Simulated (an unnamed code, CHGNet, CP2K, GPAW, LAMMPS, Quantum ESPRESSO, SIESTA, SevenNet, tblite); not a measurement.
**A faulty CP2K run on glassy 76SiO2-24K2O (mol %) (114 atoms)**

Program: CP2K 2026.2, a calculation on a cell of 29 Si, 18 K and 67 O, 16.3 Å³ an atom.

Input file input.inp:

```
&GLOBAL
  PROJECT cell
  RUN_TYPE ENERGY_FORCE
  PRINT_LEVEL LOW
&END GLOBAL
&FORCE_EVAL
  METHOD QS
  STRESS_TENSOR ANALYTICAL
  &DFT
    BASIS_SET_FILE_NAME BASIS_MOLOPT
    POTENTIAL_FILE_NAME GTH_POTENTIALS
    &MGRID
      CUTOFF 600
      REL_CUTOFF 50
      NGRIDS 5
    &END MGRID
    &QS
      EPS_DEFAULT 1.0E-12
    &END QS
    &SCF
      SCF_GUESS ATOMIC
      EPS_SCF 1.0E-06
      MAX_SCF 25
      &OT
        MINIMIZER DIIS
        PRECONDITIONER FULL_ALL
        ENERGY_GAP 0.001
      &END OT
      &OUTER_SCF
        EPS_SCF 1.0E-06
        MAX_SCF 2
      &END OUTER_SCF
      &PRINT
        &RESTART OFF
        &END RESTART
      &END PRINT
    &END SCF
    &XC
      &XC_FUNCTIONAL B3-LYP
      &END XC_FUNCTIONAL
    &END XC
    &PRINT
      &MULLIKEN ON
      &END MULLIKEN
      &HIRSHFELD ON
        SHAPE_FUNCTION DENSITY
      &END HIRSHFELD
      &MO_CUBES
        NHOMO 1
        NLUMO 4
        WRITE_CUBE F
      &END MO_CUBES
    &END PRINT
  &END DFT
  &SUBSYS
    &CELL
      A 12.29903 0.00000 0.00000
      B 0.00000 12.29903 0.00000
      C 0.00000 0.00000 12.29903
    &END CELL
    &COORD
      SCALED
      Si 0.58402 0.63290 0.39146
      Si 0.11988 0.97684 0.33943
      Si 0.01006 0.78031 0.45872
      Si 0.36591 0.09351 0.61464
      Si 0.37912 0.46184 0.85818
      Si 0.16153 0.33148 0.86432
      Si 0.29324 0.14863 0.98352
      Si 0.50178 0.51206 0.19957
      Si 0.37832 0.69907 0.51213
      Si 0.99107 0.26535 0.68137
[... 100 atom lines left out ...]
      O 0.97457 0.44808 0.13182
      O 0.20193 0.53006 0.33350
      O 0.87014 0.57152 0.56819
      O 0.07252 0.26570 0.16234
    &END COORD
    &KIND Si
      BASIS_SET DZVP-MOLOPT-SR-GTH-q4
      POTENTIAL GTH-PBE-q4
    &END KIND
    &KIND K
      BASIS_SET DZVP-MOLOPT-SR-GTH-q9
      POTENTIAL GTH-PBE-q9
    &END KIND
    &KIND O
      BASIS_SET DZVP-MOLOPT-SR-GTH-q6
      POTENTIAL GTH-PBE-q6
    &END KIND
  &END SUBSYS
  &PRINT
    &FORCES ON
    &END FORCES
    &STRESS_TENSOR ON
    &END STRESS_TENSOR
  &END PRINT
&END FORCE_EVAL
```

Run with:

```bash
$ OMP_NUM_THREADS=1 mpirun -np 4 cp2k.psmp -i input.inp > output.txt
```

Log:

```text
*   ___                                                                       *
 *  /   \                                                                      *
 * [ABORT]                                                                     *
 *  \___/                  invalid value for enumeration:B3-LYP                *
 *    |                                                                        *
 *  O/|                                                                        *
 * /| |                                                                        *
```

Wall time 0.73 s (4 MPI ranks of Arm Neoverse V1, shared host); peak memory 0.58 GiB.

Banners, paths, timers and routine set-up lines are dropped from the logs unmarked, and long logs keep their key lines alone; longer cuts are marked.

Q: Find the fault and mend it.

An unknown functional: functional b3-lyp. The sound run has functional pbe.

The program stopped at the start.

[Also dropped from logs without a mark: logging warnings of Python, and SIESTA's first energy breakdown and zero terms.]

[Logs are printed without paths, hosts, clocks, repeated set-up lines and the standing remarks that a program may print on its own settings, such as how far it seeks lower states.]

[Hosts, paths, dates, database ids (printed as entryN), source tags and the programs' standing remarks are cut or masked in the printed files.]

[This study's Quantum ESPRESSO runs used version 7.5.]
